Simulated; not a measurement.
Entries from a set of simulations; values are calculated unless marked as measured.

### Ti3SnPbS2: relaxing a made-up structure

Symmetry: R-3m, No. 166, trigonal system. Conventional cell: a = 5.981 Å, b = 5.981 Å, c = 14.010 Å, α = 90.00°, β = 90.00°, γ = 120.00°. Nearest to Pb lie 6 Ti at 2.99 Å and 2 S at 3.04 Å. Nearest to Sn lie 6 Ti at 2.90 Å. Nearest to Ti lie 2 S at 2.38 Å. Nearest to S lie 3 Ti at 2.38 Å and 1 Pb at 3.04 Å. Farther neighbours and most contacts between anions are not listed.

```xyz
7
Lattice="2.9905 1.7266 4.6699 -2.9905 1.7266 4.6699 0.0000 -3.4531 4.6699" Properties=species:S:1:pos:R:3 pbc="T T T"
Pb    0.0000    0.0000    0.0000
Sn    0.0000    0.0000    7.0049
Ti   -1.4953   -0.8633    4.6699
Ti    0.0000    1.7266    4.6699
Ti    1.4953   -0.8633    4.6699
S     0.0000    0.0000    3.0362
S     0.0000    0.0000   10.9736
```

| Item | Value |
| --- | --- |
| method | DFT, r2SCAN, plane-wave PAW, files of the set soft_1, scalar-relativistic, no spin, cell and ions relaxed at zero pressure; PAW set soft_1 (and 1 further level or step) |
| program | unnamed code |
| settings of one run | cutoff 500 eV, 6×6×6 k-mesh, Fermi-Dirac occupations, smearing width 0.05 eV, PAW set soft 1 |
| cost | 2 runs, 53 s in all on 4 threads of Intel Xeon at 2.60GHz (Ice Lake), shared host (the runs of this entry) |
| notes | Bands cross the Fermi level, so it is a metal or semimetal at this level. Semilocal functionals can close a small real gap, so this isn’t settled for compounds with anions. Spin-orbit coupling is left out, which can matter for elements this heavy. The runs have no spin, and magnetism wasn’t tested. |
| space group, relaxed | R-3m |
| conventional cell | a = 5.981, b = 5.981, c = 14.010 Å; α = 90.0°, β = 90.0°, γ = 120.0° |
| volume per atom | 20.67 Å³ (guess 19.01) |

Ti3SnPbS2 relaxes to R-3m with a = 5.981, b = 5.981 and c = 14.010 Å. The guessed volume was 8 % too small.

[Logs are printed without paths, hosts, clocks, repeated set-up lines and the standing remarks that a program may print on its own settings, such as how far it seeks lower states.]

[Hosts, paths, dates, database ids (printed as entryN), source tags and the programs' standing remarks are cut or masked in the printed files.]
